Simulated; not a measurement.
**Meshes and cutoff for the phonons of TlB2 (built on the sites of a database entry of AgB2)**

Aim: how dense must the meshes and how high the cutoff be for the phonons of TlB2 (built on the sites of a database entry of AgB2)?

Program: an electronic-structure code. Level of theory: DFT LDA, scalar-relativistic, plane waves, PAW. Results are calculated unless marked as measured.

Most raw output is cut from this account.

The structure was built from a prototype and need not be the compound's stable phase.

### 1. Starting point

The structure is hexagonal, space group P6/mmm (No. 191). The conventional cell has a = 3.084 Å, b = 3.084 Å, c = 4.727 Å, α = 90.00°, β = 90.00°, γ = 120.00°. Nearest to Tl lie 12 B at 2.96 Å and 6 Tl at 3.08 Å. Nearest to B lie 3 B at 1.78 Å and 6 Tl at 2.96 Å. Farther neighbours are not listed.

### 2. Relaxing to small forces for the phonons

Phonons need a cell at rest on their own settings, so the relaxation is repeated with tight tolerances on forces and stress on the k mesh and occupations of the first response run.

input.yaml

```yaml
crystal:
  lattice:
    - [3.0837849438, 0.0, 0.0]
    - [-1.5418924719, 2.6706361011, 0.0]
    - [0.0, 0.0, 4.7269020422]
  atoms:
    - { symbol: Tl, position: [0.0, 0.0, 0.0] }
    - { symbol: B, position: [0.3333333333, 0.6666666667, 0.5] }
    - { symbol: B, position: [0.6666666667, 0.3333333333, 0.5] }
kpoints:
  mp_grid: { grid: [15, 15, 8] }
hamiltonian:
  xc: lda
scf:
  occupations: { method: methfessel_paxton, width: 0.15 }
output:
  forces: true
  stress: true
  eigenvalues: true
relax:
  adjacent_minimum: "off"
  f_tol: 0.001
  max_steps: 60
  cell: { stress_tol: 0.01 }
```

Started as:

```bash
dft run input.yaml --threads 8 --pin off --max-ram 14336MiB --backend cpu --events-out ev --progress --plain --runs-dir out
```

The job ended after 2.6 s (8 threads of Arm Neoverse V1, shared host; peak memory 0.41 GiB; 17 s of CPU time).

Little changed from the start: no atom moved by 0.005 Å and no cell edge by 0.1 %.

This step gave:

| Property | Result |
| --- | --- |
| pressure | 0.001052 GPa |
| volume per atom | 12.97 Å³ |
| gap on the k-mesh | 0 eV |

The forces vanish by symmetry and the pressure is 0.001 GPa, within the tolerances set. The cell now holds 12.97 Å³/atom.

### 3. Response at finite wavevector

Stability and thermal properties need the whole zone. Linear response on a 3×3×2 q mesh gives force constants as far as a supercell of that size would.

input.yaml

```yaml
crystal:
  lattice:
    - [3.0836209206, 0.0, 0.0]
    - [-1.5418104603, 2.6704940529, 0.0]
    - [0.0, 0.0, 4.7255557886]
  atoms:
    - { symbol: Tl, position: [0.0, 0.0, 0.0] }
    - { symbol: B, position: [0.3333333333, 0.6666666667, 0.5] }
    - { symbol: B, position: [0.6666666667, 0.3333333333, 0.5] }
kpoints:
  mp_grid: { grid: [15, 15, 8] }
hamiltonian:
  xc: lda
scf:
  occupations: { method: methfessel_paxton, width: 0.15 }
output:
  eigenvalues: true
phonons:
  method: dfpt
  qmesh: [3, 3, 2]
  temperatures: { t_max: 1000, t_step: 50 }
  qpath:
    path:
      - [[0.0, 0.0, 0.0], [0.5, 0.0, 0.0], [0.33333333, 0.33333333, 0.0], [0.0, 0.0, 0.0], [0.0, 0.0, 0.5], [0.5, 0.0, 0.5], [0.33333333, 0.33333333, 0.5], [0.0, 0.0, 0.5]]
      - [[0.5, 0.0, 0.5], [0.5, 0.0, 0.0]]
      - [[0.33333333, 0.33333333, 0.5], [0.33333333, 0.33333333, 0.0]]
    npoints: 10
```

Wall time 79 s (8 threads); peak memory 1.1 GiB; 9.9 min of CPU time.

This step gave:

```yaml
sum_rule_residual_before_enforcement: 2.44e-5 eV/Å²
lowest_frequency_on_the_path: -111.1 cm⁻¹
point_group: 6/mmm
highest_frequency_on_the_path_or_at_a_solved_wavevector: 747.5 cm⁻¹
highest_optical_mode_at_the_zone_centre_no_lo_to_term: 543.5 cm⁻¹
lowest_optical_zone_centre_mode: -28.49 cm⁻¹
lowest_mode_on_the_q_mesh_acoustic_modes_at_gamma_apart: -58.44 cm⁻¹
```

Frequencies (cm⁻¹) solved at each irreducible wavevector; negative means imaginary. Frequencies by wavevector, by row:

```tsv
q in reciprocal lattice units	star	mode 1	mode 2	mode 3	mode 4	mode 5	mode 6	mode 7	mode 8	mode 9
0 0 0	1	-28.5	-28.5	0	0	0	172.4	221.7	221.7	543.5
0 0 -0.5	1	-58.4	-58.4	12.1	12.1	64.5	116.6	150	150	570.9
0 0.3333 0	6	-6.4	47	115.8	218.3	276.9	409.4	442.8	569.1	571.7
0 0.3333 -0.5	6	26.1	50.3	98.1	179.3	274.5	406.3	452.7	567.6	592.2
0.3333 0.3333 0	2	-20.1	106.2	106.2	312.1	312.1	504.1	605.1	605.1	727.6
0.3333 0.3333 -0.5	2	-28.1	105	105	230.1	230.1	505.4	609.8	609.8	747.5
```

Interpolated from a 3×3×2 q mesh. Phonon branches along the path, in cm⁻¹:

```tsv
point	branch 1	branch 2	branch 3	branch 4	branch 5	branch 6	branch 7	branch 8	branch 9
Γ	-28	-28	0	0	0	172	222	222	544
halfway	-12	39	95	182	191	314	478	485	486
M	-10	53	133	282	364	367	497	650	652
halfway	-16	75	126	284	353	440	540	626	698
K	-20	106	106	312	312	504	605	605	728
halfway	-12	53	101	200	254	389	467	477	557
Γ	-28	-28	0	0	0	172	222	222	544
halfway	-46	-46	7	7	38	149	189	189	557
A	-58	-58	12	12	64	117	150	150	571
halfway	41	42	81	173	174	301	474	495	502
L	-20	59	108	182	366	385	500	651	677
halfway	-24	79	108	179	336	441	544	633	718
H	-28	105	105	230	230	505	610	610	748
halfway	36	54	87	174	246	386	476	477	568
A	-58	-58	12	12	64	117	150	150	571
jump to L	-20	59	108	182	366	385	500	651	677
halfway	-15	56	128	234	365	376	499	651	664
M	-10	53	133	282	364	367	497	650	652
jump to H	-28	105	105	230	230	505	610	610	748
halfway	-24	106	106	274	274	505	607	607	738
K	-20	106	106	312	312	504	605	605	728
```

Symmetry leaves 6 wavevectors to solve. The lowest mode among them, the acoustic zeros apart, lies at q = (0, 0, -0.5) and is imaginary, 58.4i cm⁻¹, so the energy falls along it. Between them the interpolated path dips to 111i cm⁻¹.

### 4. Another q mesh, k-mesh 16×16×8, q mesh 2×2×1

The q mesh is changed to 2×2×1, to see how far the force constants must reach; the k mesh is 16×16×8, against 15×15×8 in the base run, so that the q mesh divides it.

input.yaml: that of step 3 with these lines changed.

```diff
@@ -10,3 +10,3 @@
 kpoints:
-  mp_grid: { grid: [15, 15, 8] }
+  mp_grid: { grid: [16, 16, 8] }
 hamiltonian:
@@ -19,3 +19,3 @@
   method: dfpt
-  qmesh: [3, 3, 2]
+  qmesh: [2, 2, 1]
   temperatures: { t_max: 1000, t_step: 50 }
```

Wall time 23 s (8 threads); peak memory 0.82 GiB.

Numbers from this step:

```
sum-rule residual before enforcement                          : 4.91e-5 eV/Å²
highest optical mode at the zone centre (no LO-TO term)       : 531.5 cm⁻¹
lowest optical zone-centre mode                               : -29.99 cm⁻¹
lowest mode on the q mesh (acoustic modes at Γ apart)         : -29.99 cm⁻¹
highest frequency at a solved wavevector (no LO-TO term at Γ) : 683.2 cm⁻¹
```

Frequencies (cm⁻¹) solved at each irreducible wavevector; negative means imaginary. Frequencies by wavevector, by row:

```tsv
q in reciprocal lattice units	star	mode 1	mode 2	mode 3	mode 4	mode 5	mode 6	mode 7	mode 8	mode 9
0 0 0	1	-30	-30	0	0	0	160.4	301.5	301.5	531.5
0 -0.5 0	3	-12.4	55.8	131.1	273.5	339.4	369.9	536.6	651.9	683.2
```

### 5. Another k mesh, k-mesh 6×6×2, q mesh 2×2×2

The k mesh is changed to 6×6×2 on a small fixed q mesh, to find the coarsest that serves.

input.yaml: that of step 4 with these lines changed.

```diff
@@ -10,3 +10,3 @@
 kpoints:
-  mp_grid: { grid: [16, 16, 8] }
+  mp_grid: { grid: [6, 6, 2] }
 hamiltonian:
@@ -19,3 +19,3 @@
   method: dfpt
-  qmesh: [2, 2, 1]
+  qmesh: [2, 2, 2]
   temperatures: { t_max: 1000, t_step: 50 }
```

The job ended after 5.3 s (8 threads; peak memory 0.41 GiB).

The run finished; it serves as a test, and its numbers are not taken as the result.

### 6. Another k mesh, k-mesh 8×8×4, q mesh 2×2×2

The k mesh is changed to 8×8×4 on a small fixed q mesh, to find the coarsest that serves.

input.yaml: that of step 5 with these lines changed.

```diff
@@ -10,3 +10,3 @@
 kpoints:
-  mp_grid: { grid: [6, 6, 2] }
+  mp_grid: { grid: [8, 8, 4] }
 hamiltonian:
```

Run time: 9.5 s. Hardware: 8 threads; peak memory 0.46 GiB; 65 s of CPU time.

The run finished; it serves as a test, and its numbers are not taken as the result.

### 7. Another k mesh, k-mesh 12×12×6, q mesh 2×2×2

The k mesh is changed to 12×12×6 on a small fixed q mesh, to find the coarsest that serves.

input.yaml: that of step 6 with these lines changed.

```diff
@@ -10,3 +10,3 @@
 kpoints:
-  mp_grid: { grid: [8, 8, 4] }
+  mp_grid: { grid: [12, 12, 6] }
 hamiltonian:
```

It took 22 s on 8 threads; peak memory 0.58 GiB; 2.6 min of CPU time.

Frequencies (cm⁻¹) solved at each irreducible wavevector; negative means imaginary. Frequencies by wavevector, by row:

```tsv
q in reciprocal lattice units	star	mode 1	mode 2	mode 3	mode 4	mode 5	mode 6	mode 7	mode 8	mode 9
0 0 0	1	-30.2	-30.2	0	0	0	169	543.7	642.2	642.2
0 0 -0.5	1	-74.6	-74.6	-9.4	-9.4	83.8	145.4	570.3	619.6	619.6
0 -0.5 0	3	-23.2	60.2	131	303.9	341.4	390.4	553.2	669.6	684.2
0 -0.5 -0.5	3	-18.9	56.5	117.5	189.6	341.6	406.7	547.4	670.7	692.5
```

The highest optical mode at the zone centre (no LO-TO term) is 642.2 cm⁻¹, +98.7 cm⁻¹ against the base run.

### 8. Another k mesh, k-mesh 16×16×8, q mesh 2×2×2

The k mesh is changed to 16×16×8 on a small fixed q mesh, to find the coarsest that serves.

input.yaml: that of step 7 with these lines changed.

```diff
@@ -10,3 +10,3 @@
 kpoints:
-  mp_grid: { grid: [12, 12, 6] }
+  mp_grid: { grid: [16, 16, 8] }
 hamiltonian:
```

Elapsed: 43 s, on 8 threads; peak memory 0.83 GiB; 5.3 min of CPU time.

The highest optical mode at the zone centre (no LO-TO term) is 531.5 cm⁻¹, -12.0 cm⁻¹ against the base run.

### 9. Another k mesh, k-mesh 22×22×12, q mesh 2×2×2

The k mesh is changed to 22×22×12 on a small fixed q mesh, to find the coarsest that serves.

input.yaml: that of step 8 with these lines changed.

```diff
@@ -10,3 +10,3 @@
 kpoints:
-  mp_grid: { grid: [16, 16, 8] }
+  mp_grid: { grid: [22, 22, 12] }
 hamiltonian:
```

Elapsed: 1.7 min, on 8 threads; peak memory 1.5 GiB.

Frequencies (cm⁻¹) solved at each irreducible wavevector; negative means imaginary. Frequencies by wavevector, by row:

```tsv
q in reciprocal lattice units	star	mode 1	mode 2	mode 3	mode 4	mode 5	mode 6	mode 7	mode 8	mode 9
0 0 0	1	-31.1	-31.1	0	0	0	169.2	539.6	546.2	546.2
0 0 -0.5	1	-51.4	-51.4	12.6	12.6	71.6	167.2	556.6	556.6	565.5
0 -0.5 0	3	-16.9	56.7	131.6	275.9	340.1	376.1	545.6	657.4	671.5
0 -0.5 -0.5	3	-12.2	58.5	114.1	185.3	341	401	542.4	665.8	691.8
```

The highest optical mode at the zone centre (no LO-TO term) is 546.2 cm⁻¹, +2.7 cm⁻¹ against the base run.

### 10. The series together

Times are for 8 threads of Arm Neoverse V1, shared host. The series side by side:

```tsv
no.	k-mesh	lowest mode on the q mesh (acoustic modes at Γ apart) (cm⁻¹)	highest frequency on the path or at a solved wavevector (cm⁻¹)	time	memory (GiB)
1	12×12×6	-74.61	739.8	22 s	0.58
2	16×16×8	-40.55	744.6	43 s	0.83
3	22×22×12	-51.4	739.8	1.7 min	1.5
```

The runs together. Phonon density of states against wavenumber; read off at these points; values in 1/cm⁻¹/cell:

```tsv
wavenumber (cm⁻¹)	12×12×6	16×16×8	22×22×12
-75	1.0e-5	-	-
-45	1.8e-4	2.0e-5	3.0e-5
-25	0.0272	0.00134	0.0115
-15	0.0139	0.0245	0.0284
5	0.00645	0.0129	0.00985
35	0.0193	0.0211	0.0193
55	0.0310	0.0310	0.0302
65	0.0260	0.0225	0.0252
95	0.0153	0.0155	0.0157
115	0.0345	0.0352	0.0338
125	0.0191	0.0179	0.0178
155	0.00672	0.00628	0.00861
175	0.00837	0.0123	0.0119
205	0.00861	0.0105	0.00981
235	0.00856	0.00934	0.00899
265	0.00867	0.00887	0.00869
295	0.0089	0.00589	0.00588
325	0.00778	0.00866	0.00772
345	0.0122	0.0128	0.0128
375	0.00957	0.0126	0.00867
395	0.0152	0.0160	0.0140
405	0.0120	0.0141	0.0116
435	0.00794	0.00828	0.00838
465	0.00653	0.0107	0.0082
495	0.00763	0.00803	0.00754
515	0.00839	0.0131	0.00851
545	0.0133	0.0115	0.0139
575	0.00258	0.00753	0.00833
605	0.00137	0.0085	0.0107
635	0.0156	0.0131	0.0266
655	0.0425	0.00704	0.0141
665	0.0272	0.00483	0.00841
685	0.0140	0.00852	0.0101
715	0.00963	0.00566	0.00759
745	1.0e-5	6.1e-4	0
```

The runs together, line B. The partial phonon density of states, B by wavenumber; read off at these points; values in 1/cm⁻¹/cell:

```tsv
wavenumber (cm⁻¹)	12×12×6	16×16×8	22×22×12
-75.0	8.5e-5	-	-
-50.0	3.2e-4	-	1.4e-4
-25.0	1.4e-4	4.9e-4	5.5e-5
0.0	6.3e-5	1.2e-4	2.7e-4
25.0	5.2e-4	6.5e-4	5.5e-4
50.0	7.2e-4	0.00133	4.6e-4
75.0	0.00135	5.6e-4	0.00150
100.0	9.3e-4	0.00252	0.00129
125.0	0.00258	0.00138	0.00264
150.0	0.00580	0.00327	0.00600
175.0	0.00761	0.0121	0.0111
200.0	0.00894	0.00976	0.00987
225.0	0.00778	0.0101	0.00818
250.0	0.00960	0.00713	0.00993
275.0	0.00940	0.00950	0.00800
281.9	0.0101	0.00677	0.00816
300.0	0.00744	0.00756	0.00445
308.9	0.00991	0.00894	0.00782
325.0	0.00736	0.00703	0.00739
350.0	0.00950	0.0131	0.0107
375.0	0.0114	0.0133	0.0135
378.9	0.0116	0.0134	0.0137
389.6	0.0140	0.0167	0.0130
400.0	0.0119	0.0156	0.0124
425.0	0.00844	0.00899	0.00763
450.0	0.00722	0.00991	0.00739
475.0	0.00672	0.0100	0.00637
500.0	0.00791	0.0101	0.00741
525.0	0.00965	0.0123	0.00939
545.8	0.0132	0.0137	0.0132
550.0	0.0122	0.0120	0.0120
575.0	0.00283	0.00636	0.00840
600.0	9.3e-4	0.00938	0.00948
625.0	0.00861	0.0164	0.0228
631.9	0.0136	0.0165	0.0254
650.0	0.0350	0.00734	0.0160
653.4	0.0374	0.00610	0.0146
675.0	0.0147	0.00513	0.00920
700.0	0.0122	0.00634	0.00878
725.0	0.00817	0.00522	0.00538
750.0	1.5e-4	4.2e-4	9.2e-5
```

### 11. Another cutoff, cutoff 170 eV, k-mesh 16×16×8

The cutoff is set to 170 eV on a small fixed q mesh.

input.yaml: that of step 9 with these lines changed.

```diff
@@ -10,3 +10,3 @@
 kpoints:
-  mp_grid: { grid: [22, 22, 12] }
+  mp_grid: { grid: [16, 16, 8] }
 hamiltonian:
@@ -27 +27,3 @@
     npoints: 10
+basis:
+  ecutwfc: 170
```

Elapsed: 17 s, on 8 threads; peak memory 0.56 GiB; 1.9 min of CPU time.

The run finished; it serves as a test, and its numbers are not taken as the result.

### 12. Another cutoff, cutoff 230 eV, k-mesh 16×16×8

The cutoff is set to 230 eV on a small fixed q mesh.

input.yaml: that of step 11 with these lines changed.

```diff
@@ -28,2 +28,2 @@
 basis:
-  ecutwfc: 170
+  ecutwfc: 230
```

Wall time 20 s (8 threads); peak memory 0.58 GiB.

The run finished; it serves as a test, and its numbers are not taken as the result.

### 13. Another cutoff, cutoff 290 eV, k-mesh 16×16×8

The cutoff is set to 290 eV on a small fixed q mesh.

input.yaml: that of step 12 with these lines changed.

```diff
@@ -28,2 +28,2 @@
 basis:
-  ecutwfc: 230
+  ecutwfc: 290
```

The job ended after 27 s (8 threads; peak memory 0.68 GiB).

The run finished; it serves as a test, and its numbers are not taken as the result.

### 14. Another cutoff, cutoff 360 eV, k-mesh 16×16×8

The cutoff is set to 360 eV on a small fixed q mesh.

input.yaml: that of step 13 with these lines changed.

```diff
@@ -28,2 +28,2 @@
 basis:
-  ecutwfc: 290
+  ecutwfc: 360
```

It took 34 s on 8 threads; peak memory 0.76 GiB.

Frequencies (cm⁻¹) solved at each irreducible wavevector; negative means imaginary. Frequencies by wavevector, by row:

```tsv
q in reciprocal lattice units	star	mode 1	mode 2	mode 3	mode 4	mode 5	mode 6	mode 7	mode 8	mode 9
0 0 0	1	-30.1	-30.1	0	0	0	160.3	295.9	295.9	530.6
0 0 -0.5	1	-41	-41	10.8	10.8	64.5	175.4	275.8	275.8	561.1
0 -0.5 0	3	-13.1	55.9	131.1	273	339.6	369.2	534.8	649.7	679.8
0 -0.5 -0.5	3	2.8	56.6	117.3	192.2	339.8	399.6	532.7	659.1	683.6
```

The highest optical mode at the zone centre (no LO-TO term) is 530.6 cm⁻¹, -12.9 cm⁻¹ against the base run.

### 15. Another cutoff, cutoff 550 eV, k-mesh 16×16×8

The cutoff is set to 550 eV on a small fixed q mesh.

input.yaml: that of step 14 with these lines changed.

```diff
@@ -28,2 +28,2 @@
 basis:
-  ecutwfc: 360
+  ecutwfc: 550
```

The job ended after 58 s (8 threads; peak memory 0.99 GiB).

Frequencies (cm⁻¹) solved at each irreducible wavevector; negative means imaginary. Frequencies by wavevector, by row:

```tsv
q in reciprocal lattice units	star	mode 1	mode 2	mode 3	mode 4	mode 5	mode 6	mode 7	mode 8	mode 9
0 0 0	1	-30.6	-30.6	0	0	0	159.8	301.4	301.4	531.4
0 0 -0.5	1	-41.1	-41.1	10.8	10.8	64.3	174.8	281.7	281.7	561.7
0 -0.5 0	3	-13.2	55.8	131.1	273.2	339.4	369.7	536.7	652	683.3
0 -0.5 -0.5	3	1.9	56.6	117.3	192.4	339.7	400	534.5	661.5	687.1
```

The highest optical mode at the zone centre (no LO-TO term) is 531.4 cm⁻¹, -12.1 cm⁻¹ against the base run.

### 16. Results

```
highest optical mode at the zone centre (no LO-TO term), k-mesh 6×6×2    : 507 cm⁻¹
highest optical mode at the zone centre (no LO-TO term), k-mesh 8×8×4    : 538 cm⁻¹
highest optical mode at the zone centre (no LO-TO term), k-mesh 12×12×6  : 642 cm⁻¹
highest optical mode at the zone centre (no LO-TO term), k-mesh 16×16×8  : 531 cm⁻¹
highest optical mode at the zone centre (no LO-TO term), k-mesh 22×22×12 : 546 cm⁻¹
highest optical mode at the zone centre (no LO-TO term), cutoff 170 eV   : 684 cm⁻¹
highest optical mode at the zone centre (no LO-TO term), cutoff 230 eV   : 546 cm⁻¹
highest optical mode at the zone centre (no LO-TO term), cutoff 290 eV   : 529 cm⁻¹
highest optical mode at the zone centre (no LO-TO term), cutoff 360 eV   : 531 cm⁻¹
highest optical mode at the zone centre (no LO-TO term), cutoff 550 eV   : 531 cm⁻¹
```

In words: The base run has imaginary modes (down to 58i cm⁻¹), and the series also tests whether they stay. Over the whole k mesh series, coarse runs included, the lowest mode on the q mesh (acoustic modes at Γ apart) runs from -333.2 to -40.5 cm⁻¹; the two finest runs still differ by up to 274.8 cm⁻¹ in a solved mode, so convergence is not shown. Over the whole cutoff series, coarse runs included, the lowest mode on the q mesh (acoustic modes at Γ apart) runs from -142.9 to 24.4 cm⁻¹; from 360 eV on all solved modes stay within 5.9 cm⁻¹ of the finest run (550 eV), against a tolerance of 6.9. All runs share the cell relaxed at the base settings, which is not exactly at rest under another k mesh or cutoff. With no gap, or one that is small against the smearing, the frequencies hang on the k mesh and the smearing, most of all near Kohn anomalies. The phonon runs are without spin polarisation, although the cell has an odd electron count. Spin-orbit coupling is left out, which can matter for the heavy elements here. The starting cell was built on a prototype and not taken from a measurement, so the phase need not exist. These are harmonic frequencies at zero temperature: anharmonic shifts, linewidths and thermal expansion are left out.

[Logs are printed without paths, hosts, clocks, repeated set-up lines and the standing remarks that a program may print on its own settings, such as how far it seeks lower states.]

[Hosts, paths, dates, database ids (printed as entryN), source tags and the programs' standing remarks are cut or masked in the printed files.]
